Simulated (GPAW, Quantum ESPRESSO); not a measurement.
**Core-hole calculation of the Mg K edge in MgO (Periclase, Fm-3m)**

Do two independent programs agree on the Mg K edge of MgO (Periclase, Fm-3m)? The same cell and functional are run with XSpectra and with GPAW.

Program: Quantum ESPRESSO 7.5. Level of theory: core-hole supercells, plane-wave PAW PBE (first program; GPAW 26.7.0 follows as the second). Results are calculated unless marked as measured.

The database entry behind the starting cell differs from later determinations by our own check (about 0.1 % long), so it need not match the best structure at ambient conditions.

## Step 1: The starting structure

The structure is cubic, space group Fm-3m (No. 225). Conventional cell: a = 4.217 Å, b = 4.217 Å, c = 4.217 Å, α = 90.00°, β = 90.00°, γ = 90.00°. Mg has 6 O at 2.11 Å nearest. Nearest to O lie 6 Mg at 2.11 Å. Farther neighbours and most contacts between anions are not listed.

## Step 2: Ground state of the crystal (Quantum ESPRESSO)

A plain self-consistent run shows whether there is a gap, which decides the set-up of the core-hole run.

The input, scf.in:

```
&control
   calculation='scf', prefix='x', pseudo_dir='../pp', outdir='tmp', tprnfor=.true.
/
&system
   ibrav=0, nat=2, ntyp=2, nbnd=8
   ecutwfc=47, ecutrho=360
   occupations='smearing', smearing='mv', degauss=0.015
/
&electrons
   conv_thr=2.0e-08, electron_maxstep=120
   mixing_beta=0.5
/
ATOMIC_SPECIES
Mg3 1.0 Mg.pbe-nx-kjpaw.UPF
O 1.0 O.pbe-n-kjpaw.UPF
CELL_PARAMETERS angstrom
  0.00000000 2.10850000 2.10850000
  2.10850000 0.00000000 2.10850000
  2.10850000 2.10850000 0.00000000
ATOMIC_POSITIONS crystal
Mg3  0.00000000 0.00000000 0.00000000
O    0.50000000 0.50000000 0.50000000
K_POINTS automatic
11 11 11 0 0 0
```

The input, Mg.pbe-nx-kjpaw.ld1.in:

```
&input
   title='Mg', zed=12., rel=1, iswitch=3, dft='PBE',
   config='[Ne] 3s2 3p0 3d-1'
/
&inputp
   file_pseudopw='Mg.pbe-nx-kjpaw.UPF', author='',
   lpaw=.true.,
   pseudotype=3,
   lloc=-1,
   rcloc=2.0,
   which_augfun='PSQ',
   rmatch_augfun_nc=.true.,
   nlcc=.true.,
   new_core_ps=.true.,
   rcore=1.6,
   tm=.true.,
   lgipaw_reconstruction=.true., use_paw_as_gipaw=.true.
/
6
3S  1  0  2.00  0.00  1.80  2.10  0.0
3S  1  0  0.00  4.00  1.80  2.10  0.0
3P  2  1  0.00  0.00  1.80  2.10  0.0
3P  2  1  0.00  3.00  1.80  2.10  0.0
3D  3  2  0.00  0.10  1.80  2.10  0.0
3D  3  2  0.00  1.00  1.80  2.10  0.0
```

The input, O.pbe-n-kjpaw.ld1.in:

```
&input
   title='O', zed=8., rel=1, iswitch=3, dft='PBE',
   config='[He] 2s2 2p4'
/
&inputp
   file_pseudopw='O.pbe-n-kjpaw.UPF', author='',
   lpaw=.true.,
   pseudotype=3,
   lloc=-1,
   rcloc=1.1,
   which_augfun='PSQ',
   rmatch_augfun_nc=.true.,
   nlcc=.true.,
   new_core_ps=.true.,
   rcore=0.7,
   tm=.true.,
   lgipaw_reconstruction=.true., use_paw_as_gipaw=.true.
/
4
2S  1  0  2.00  0.00  1.00  1.30  0.0
2S  1  0  0.00  1.00  1.00  1.30  0.0
2P  2  1  4.00  0.00  0.90  1.35  0.0
2P  2  1  0.00  0.05  0.90  1.35  0.0
```

Run with:

```bash
OMP_NUM_THREADS=1 mpirun --oversubscribe --bind-to none -np 4 pw.x -nk 4 -in scf.in > scf.out
```

The program printed:

```text
     [... banner and references ...]
using ibrav=0 with symmetry is DISCOURAGED, use correct ibrav instead

     G-vector sticks info
     --------------------

     Using Slab Decomposition

     bravais-lattice index     =            0
     lattice parameter (alat)  =       5.6349  a.u.
     unit-cell volume          =     126.5166 (a.u.)^3
     number of atoms/cell      =            2
     number of atomic types    =            2
     number of electrons       =         8.00
     number of Kohn-Sham states=            8
     kinetic-energy cutoff     =      47.0000  Ry
     charge density cutoff     =     360.0000  Ry
     scf convergence threshold =      2.0E-08
     mixing beta               =       0.5000
     number of iterations used =            8  plain     mixing
     Exchange-correlation= SLA  PW   PBX  PBC
                           (   1   4   3   4   0   0   0)

     celldm(1)=   5.634916  celldm(2)=   0.000000  celldm(3)=   0.000000
     celldm(4)=   0.000000  celldm(5)=   0.000000  celldm(6)=   0.000000

     crystal axes: (cart. coord. in units of alat)
               a(1) = (   0.000000   0.707107   0.707107 )
               a(2) = (   0.707107   0.000000   0.707107 )
               a(3) = (   0.707107   0.707107   0.000000 )

     reciprocal axes: (cart. coord. in units 2 pi/alat)
               b(1) = ( -0.707107  0.707107  0.707107 )
               b(2) = (  0.707107 -0.707107  0.707107 )
               b(3) = (  0.707107  0.707107 -0.707107 )

     PseudoPot. #1 for Mg:     Pseudo is Projector augmented-wave + core cor, Zval =  2.0

     ../pp/O.pbe-n-kjpaw.UPF
     Pseudo is Projector augmented-wave + core cor, Zval =  6.0
     Shape of augmentation charge: PSQ
     Using radial grid of 1095 points,  4 beta functions with:
                l(1) =   0
                l(2) =   0
                l(3) =   1
                l(4) =   1
     Q(r) pseudized with 0 coefficients

     atomic species   valence    mass     pseudopotential
     Mg3               2.00     1.00000     Mg( 1.00)
     O                 6.00     1.00000     O ( 1.00)

     48 Sym. Ops., with inversion, found

   Cartesian axes

     site n.     atom                  positions (alat units)
         1        Mg3    tau(   1) = (   0.0000000   0.0000000   0.0000000  )
         2        O      tau(   2) = (   0.7071068   0.7071068   0.7071068  )

     number of k points=    56  Marzari-Vanderbilt smearing, width (Ry)=  0.0150
                       cart. coord. in units 2pi/alat
        k(    1) = (   0.0000000   0.0000000   0.0000000), wk =   0.0015026
        k(    2) = (   0.0642824   0.0642824  -0.0642824), wk =   0.0120210
        k(    3) = (   0.1285649   0.1285649  -0.1285649), wk =   0.0120210
        k(    4) = (   0.1928473   0.1928473  -0.1928473), wk =   0.0120210
        k(    5) = (   0.2571297   0.2571297  -0.2571297), wk =   0.0120210
[...]
k(   54) = (  -0.1285649  -0.3856946   0.6428243), wk =   0.0721262
        k(   55) = (  -0.0642824  -0.4499770   0.7071068), wk =   0.0360631
        k(   56) = (   0.0000000  -0.3856946   0.6428243), wk =   0.0360631

     Dense  grid:    14553 G-vectors     FFT dimensions: (  36,  36,  36)

     Smooth grid:     5577 G-vectors     FFT dimensions: (  25,  25,  25)

     Initial potential from superposition of free atoms

     starting charge       7.9991, renormalised to       8.0000
     Starting wfcs are    8 randomized atomic wfcs
     Checking if some PAW data can be deallocated...

     per-process dynamical memory:    21.2 Mb

     Self-consistent Calculation

     iteration #  1     ecut=    47.00 Ry     beta= 0.50
     Davidson diagonalization with overlap
     ethr =  1.00E-02,  avg # of iterations =  4.6

     total energy              =     -75.34558685 Ry
     estimated scf accuracy    <       0.46021767 Ry

     iteration #  2     ecut=    47.00 Ry     beta= 0.50
[...]
Davidson diagonalization with overlap
     ethr =  9.67E-05,  avg # of iterations =  3.3

     total energy              =     -75.53400749 Ry
     estimated scf accuracy    <       0.00001338 Ry

[...]
total energy              =     -75.53429007 Ry
[...]
iteration # 10     ecut=    47.00 Ry     beta= 0.50
     Davidson diagonalization with overlap
     ethr =  1.95E-09,  avg # of iterations =  1.0

     total energy              =     -75.53428984 Ry
     estimated scf accuracy    <       0.00000088 Ry

     iteration # 11     ecut=    47.00 Ry     beta= 0.50
     Davidson diagonalization with overlap
     ethr =  1.95E-09,  avg # of iterations =  3.0

     total energy              =     -75.53428981 Ry
     estimated scf accuracy    <       0.00000016 Ry

     iteration # 12     ecut=    47.00 Ry     beta= 0.50
     Davidson diagonalization with overlap
     ethr =  1.95E-09,  avg # of iterations =  3.3

     End of self-consistent calculation

          k = 0.0000 0.0000 0.0000 (   701 PWs)   bands (ev):

   -11.6643   5.5914   5.5914   5.5914  10.2744  21.3930  21.3930  21.3930

          k = 0.0643 0.0643-0.0643 (   691 PWs)   bands (ev):

   -11.5767   5.0401   5.5347   5.5347  10.8072  20.3052  21.5937  21.5937

          k = 0.1286 0.1286-0.1286 (   685 PWs)   bands (ev):

   -11.3320   3.8724   5.3866   5.3866  11.8838  18.8544  22.0369  22.0369

          k = 0.1928 0.1928-0.1928 (   682 PWs)   bands (ev):

   -10.9864   2.6372   5.2011   5.2011  12.8438  18.0232  22.2503  22.2503

          k = 0.2571 0.2571-0.2571 (   682 PWs)   bands (ev):

   -10.6378   1.6281   5.0381   5.0381  13.3401  17.9129  22.0909  22.0909

          k = 0.3214 0.3214-0.3214 (   700 PWs)   bands (ev):

[...]
k =-0.2571-0.3857 0.3857 (   687 PWs)   bands (ev):

[...]
k =-0.1928-0.3214 0.3214 (   688 PWs)   bands (ev):

[...]
k =-0.1286-0.2571 0.2571 (   684 PWs)   bands (ev):

[...]
k =-0.0643-0.1928 0.1928 (   677 PWs)   bands (ev):

[...]
k =-0.0000-0.1286 0.1286 (   680 PWs)   bands (ev):

[...]
k = 0.0000-0.2571 0.2571 (   686 PWs)   bands (ev):

[...]
k = 0.6428-0.0000 0.0000 (   692 PWs)   bands (ev):

[...]
k = 0.2571 0.1286 0.0000 (   680 PWs)   bands (ev):

[...]
k = 0.3857 0.2571-0.1286 (   689 PWs)   bands (ev):

[...]
k = 0.3857 0.1286-0.0000 (   684 PWs)   bands (ev):

[...]
k = 0.4500 0.1928-0.0643 (   687 PWs)   bands (ev):

[...]
k = 0.0000-0.2571 0.3857 (   680 PWs)   bands (ev):

[...]
k = 0.5143 0.1286 0.0000 (   685 PWs)   bands (ev):

[...]
k = 0.0000-0.3857 0.5143 (   695 PWs)   bands (ev):

[...]
k =-0.1928-0.4500 0.7071 (   686 PWs)   bands (ev):

[...]
k =-0.1286-0.3857 0.6428 (   688 PWs)   bands (ev):

   -10.1491   2.1378   3.0508   4.2321  16.4218  17.2823  18.1677  21.8978

          k =-0.0643-0.4500 0.7071 (   700 PWs)   bands (ev):

   -10.1079   2.1100   3.2565   3.9664  16.3784  17.0443  17.9752  21.8716

          k = 0.0000-0.3857 0.6428 (   694 PWs)   bands (ev):

   -10.0890   2.4987   2.7090   3.9634  16.8127  17.4837  17.7270  21.3365

     the Fermi energy is     8.8972 ev

!    total energy              =     -75.53428987 Ry
     total all-electron energy =      -551.435387 Ry
     estimated scf accuracy    <       0.00000002 Ry
     smearing contrib. (-TS)   =      -0.00000000 Ry
     internal energy E=F+TS    =     -75.53428987 Ry

     The total energy is F=E-TS. E is the sum of the following terms:
     one-electron contribution =      -9.33206897 Ry
     hartree contribution      =      10.33377864 Ry
     xc contribution           =     -11.91520768 Ry
     ewald contribution        =     -26.29548598 Ry
     one-center paw contrib.   =     -38.32530588 Ry

     convergence has been achieved in  12 iterations

     Forces acting on atoms (cartesian axes, Ry/au):

     atom    1 type  1   force =    -0.00000000    0.00000000    0.00000000
     atom    2 type  2   force =     0.00000000    0.00000000   -0.00000000

     Total force =     0.000000     Total SCF correction =     0.000000

     XML data file, charge density, pseudopotentials, collected wavefunctions

=------------------------------------------------------------------------------=
   JOB DONE.
=------------------------------------------------------------------------------=
```

Elapsed: 4.1 s, on 4 MPI ranks of Intel Xeon Platinum 8375C at 2.90GHz (Ice Lake), shared host; peak memory 0.07 GiB.

Absorbing atoms carry a label of their own (element plus a letter or digit), as the spectrum program needs them as separate species.

The mesh shows a gap of 4.68 eV, so the hole is first treated in a charged cell, without the excited electron.

## Step 3: Spectrum without a core hole, Mg atom 1 (Quantum ESPRESSO)

Without a hole the spectrum is the empty density of states of the right symmetry on the absorber, weighted by matrix elements. It needs only the small cell and serves as the baseline.

The absorber has 6 O at 2.11 Å (octahedral, site symmetry m-3m).

The input, xspectra.in:

```
&input_xspectra
   calculation='xanes_dipole', edge='K'
   prefix='x', outdir='tmp', xiabs=1, xe0=7.9329
   xonly_plot=.false., x_save_file='xanes.sav'
   xniter=3000, xcheck_conv=20, xerror=0.005
   xcoordcrys=.false., xepsilon(1)=1, xepsilon(2)=0, xepsilon(3)=0
/
&plot
   xnepoint=413, xemin=-10, xemax=45, terminator=.true., cut_occ_states=.true.
   xgamma=0.4
/
&pseudos
   filecore='../Mg.wfc'
/
&cut_occ
   cut_desmooth=0.1, cut_stepl=0.05, cut_stepu=0.05, cut_ierror=1e-5
/
9 9 9 0 0 0
```

Run with:

```bash
OMP_NUM_THREADS=1 mpirun --oversubscribe --bind-to none -np 4 xspectra.x -nk 4 -in xspectra.in > xspectra.out
```

The program printed:

```text
     [... banner and references ...]
Reading input_file

     calculation: xanes_dipole

     xepsilon  [cartesian coordinates]:   1.000000   0.000000   0.000000

     xonly_plot: FALSE
        => complete calculation: Lanczos + spectrum plot

     filecore (core-wavefunction file): ../Mg.wfc

     main plot parameters:
        cut_occ_states: TRUE
        gamma_mode:  constant
        -> using xgamma [eV]:  0.40
        xemin [eV]: -10.00
        xemax [eV]:  45.00
        xnepoint:  413
        xe0 [eV]:   7.932900 (energy zero read in input file)

[...]
Results of STEP 1 successfully written in x_save_file
     x_save_file name:
     ->  xanes.sav
     x_save_file version:  2

     ... End STEP 1 ...

     ... Begin STEP 2 ...

     The spectrum is calculated using the following parameters:
        xe0 [eV]:    7.9329
        the occupied states are elimintate from the spectrum
        xemin [eV]: -10.00
        xemax [eV]:  45.00
        xnepoint:  413
        constant broadening parameter [eV]:    0.400
        Core level energy [eV]:  -1303.
         (from electron binding energy of neutral atoms in X-ray data booklet)

     Cross-section successfully written in xanes.dat

     ... End STEP 2 ...

                                END JOB XSpectra
```

It took 8.1 s on 4 MPI ranks; peak memory 0.1 GiB; 32 s of CPU time.

The Mg K spectrum, Mg atom 1, no core hole (energy from the lowest empty level; intensity scaled to a mean of 1 over the first 20 eV; the points at xe0, where the cut of filled states can leave a spike, are interpolated):

```tsv
E (eV)	intensity
-2.0	0.02
-1.4	0.02
-0.8	0.03
-0.2	0.03
0.4	0.04
1.0	0.06
1.6	0.09
2.2	0.14
2.8	0.25
3.4	0.44
4.0	0.52
4.6	0.64
5.2	0.59
5.8	0.59
6.4	0.41
7.0	0.56
7.6	0.70
8.2	0.90
8.8	0.92
9.4	0.88
10.0	1.01
10.6	1.22
11.2	1.63
11.8	2.79
12.4	3.62
13.0	2.79
13.6	2.15
14.2	1.80
14.8	1.41
15.4	1.11
16.0	0.89
16.6	0.73
17.2	0.74
17.8	0.91
18.4	0.94
19.0	0.88
19.6	0.78
20.2	1.13
20.8	1.53
21.4	1.13
22.0	1.22
22.6	1.16
23.2	1.35
23.8	1.44
24.4	1.56
25.0	1.22
25.6	0.79
26.2	0.62
26.8	0.71
27.4	0.56
28.0	0.60
28.6	0.76
29.2	0.56
29.8	0.68
30.4	0.51
31.0	0.39
31.6	0.43
```

Main maxima below 24 eV (height): 4.7 eV (0.66), 9.2 eV (0.98), 12.2 eV (3.66), 18.6 eV (0.97), 20.6 eV (1.60) and 21.8 eV (1.28). A K edge sees empty p states on the absorber.

## Step 4: Another broadening

The final state's lifetime shortens with energy, so measured features broaden above the edge; the saved Lanczos coefficients are redrawn with a width that grows.

The input, xspectra_plot.in:

```
&input_xspectra
   calculation='xanes_dipole', edge='K'
   prefix='x', outdir='tmp', xiabs=1, xe0=7.9329
   xonly_plot=.true., x_save_file='xanes.sav'
   xniter=3000, xcheck_conv=20, xerror=0.005
   xcoordcrys=.false., xepsilon(1)=1, xepsilon(2)=0, xepsilon(3)=0
/
&plot
   xnepoint=413, xemin=-10, xemax=45, terminator=.true., cut_occ_states=.true.
   gamma_mode='variable', gamma_energy(1)=4, gamma_energy(2)=25, gamma_value(1)=0.3, gamma_value(2)=2.5
/
&pseudos
   filecore='../Mg.wfc'
/
&cut_occ
   cut_desmooth=0.1, cut_stepl=0.05, cut_stepu=0.05, cut_ierror=1e-5
/
9 9 9 0 0 0
```

Run with:

```bash
OMP_NUM_THREADS=1 xspectra.x -in xspectra_plot.in > xspectra_plot.out
```

The program printed:

```text
     [... banner and references ...]
Reading input_file
     -------------------------------------------------------------------------

     calculation: xanes_dipole

     xonly_plot: TRUE
        => only the spectrum plot

     main plot parameters:
        cut_occ_states: TRUE
        gamma_mode:  variable
        -> first, constant up to point ( 4.00, 0.30) [eV]
        -> then, linear up to point (25.00, 2.50) [eV]
        -> finally, constant up to xemax
        xemin [eV]: -10.00
        xemax [eV]:  45.00
        xnepoint:  413
[...]
xemin [eV]: -10.00
        xemax [eV]:  45.00
        xnepoint:  413
        energy-dependent broadening parameter:
         -> first, constant up to point ( 4.00, 0.30) [eV]
         -> then, linear up to point (25.00, 2.50) [eV]
         -> finally, constant up to xemax
        Core level energy [eV]:  -1303.
         (from electron binding energy of neutral atoms in X-ray data booklet)

     Cross-section successfully written in xanes.dat

     -------------------------------------------------------------------------
                                END JOB XSpectra
     -------------------------------------------------------------------------
[key lines of the parts left out:]
Fermi level [eV]:   5.5914
```

The job ended after 5.8 s (1 MPI rank; peak memory 0.08 GiB).

With a Lorentzian half width 0.3 eV up to 4 eV, rising linearly to 2.5 eV at 25 eV (counted from xe0, 2.3 eV below the zero used here), the maxima are 4.7 eV (0.64), 12.4 eV (2.23) and 21.8 eV (1.14).

## Step 5: Supercell without a hole, the energy reference (Quantum ESPRESSO)

The photon energy needs a difference of total energies, so the cell and mesh of the coming hole run are first run without a hole.

The input, scf.in:

```
&control
   calculation='scf', prefix='x', pseudo_dir='../pp', outdir='tmp', tprnfor=.true.
/
&system
   ibrav=0, nat=16, ntyp=2, nbnd=36
   ecutwfc=47, ecutrho=360
   occupations='fixed'
/
&electrons
   conv_thr=1.6e-07, electron_maxstep=120
   mixing_beta=0.5
/
ATOMIC_SPECIES
Mg 1.0 Mg.pbe-nx-kjpaw.UPF
O 1.0 O.pbe-n-kjpaw.UPF
CELL_PARAMETERS angstrom
  0.00000000 4.21700000 4.21700000
  4.21700000 0.00000000 4.21700000
  4.21700000 4.21700000 0.00000000
ATOMIC_POSITIONS crystal
Mg   0.00000000 0.00000000 0.00000000
Mg   0.00000000 0.00000000 0.50000000
Mg   0.00000000 0.50000000 0.00000000
Mg   0.50000000 0.00000000 0.00000000
Mg   0.00000000 0.50000000 0.50000000
Mg   0.50000000 0.00000000 0.50000000
Mg   0.50000000 0.50000000 0.00000000
Mg   0.50000000 0.50000000 0.50000000
O    0.25000000 0.25000000 0.25000000
O    0.25000000 0.25000000 0.75000000
O    0.25000000 0.75000000 0.25000000
O    0.75000000 0.25000000 0.25000000
O    0.25000000 0.75000000 0.75000000
O    0.75000000 0.25000000 0.75000000
O    0.75000000 0.75000000 0.25000000
O    0.75000000 0.75000000 0.75000000
K_POINTS automatic
4 4 4 0 0 0
```

Run with:

```bash
OMP_NUM_THREADS=1 mpirun --oversubscribe --bind-to none -np 4 pw.x -nk 4 -in scf.in > scf.out
```

The program printed:

```text
     [... banner and references ...]
[banner, memory and clock lines left out]
Found identity + (  0.0000 -0.0000 -0.5000) symmetry
     This is a supercell, fractional translations are disabled
     using ibrav=0 with symmetry is DISCOURAGED, use correct ibrav instead

     G-vector sticks info

     bravais-lattice index     =            0
     lattice parameter (alat)  =      11.2698  a.u.
     unit-cell volume          =    1012.1326 (a.u.)^3
     number of atoms/cell      =           16
[...]
atom    2 type  1   force =     0.00000000    0.00000000   -0.00000000
     atom    3 type  1   force =    -0.00000000    0.00000000   -0.00000000
[...]
atom   15 type  2   force =     0.00000000   -0.00000000   -0.00000007
     atom   16 type  2   force =    -0.00000000    0.00000000    0.00000000

     Total force =     0.000000     Total SCF correction =     0.000000
     SCF correction compared to forces is large: reduce conv_thr to get better values

     XML data file, charge density, pseudopotentials, collected wavefunctions
[key lines of the parts left out:]
!    total energy              =    -604.27430967 Ry
convergence has been achieved in  21 iterations
```

It took 44 s on 4 MPI ranks; peak memory 0.23 GiB; 2.9 min of CPU time.

Reference energy: -60021.285 eV with the cores included.

(Continued in part 2 of 4.)

[Banner, clock and machine lines of the logs are left out without a mark of their own.]

[Logs are printed without paths, hosts, clocks, repeated set-up lines and the standing remarks that a program may print on its own settings, such as how far it seeks lower states.]

[Hosts, paths, dates, database ids (printed as entryN), source tags and the programs' standing remarks are cut or masked in the printed files.]

[Lists of maxima count a maximum above −3 eV only where it reaches 4 % of the highest in the window and stands out from its surroundings by 2 % of it (1.5 % where it reaches 55 %); shoulders and weaker maxima are passed over, and of the rest the first, up to two pre-edge ones and the few strongest are named.]
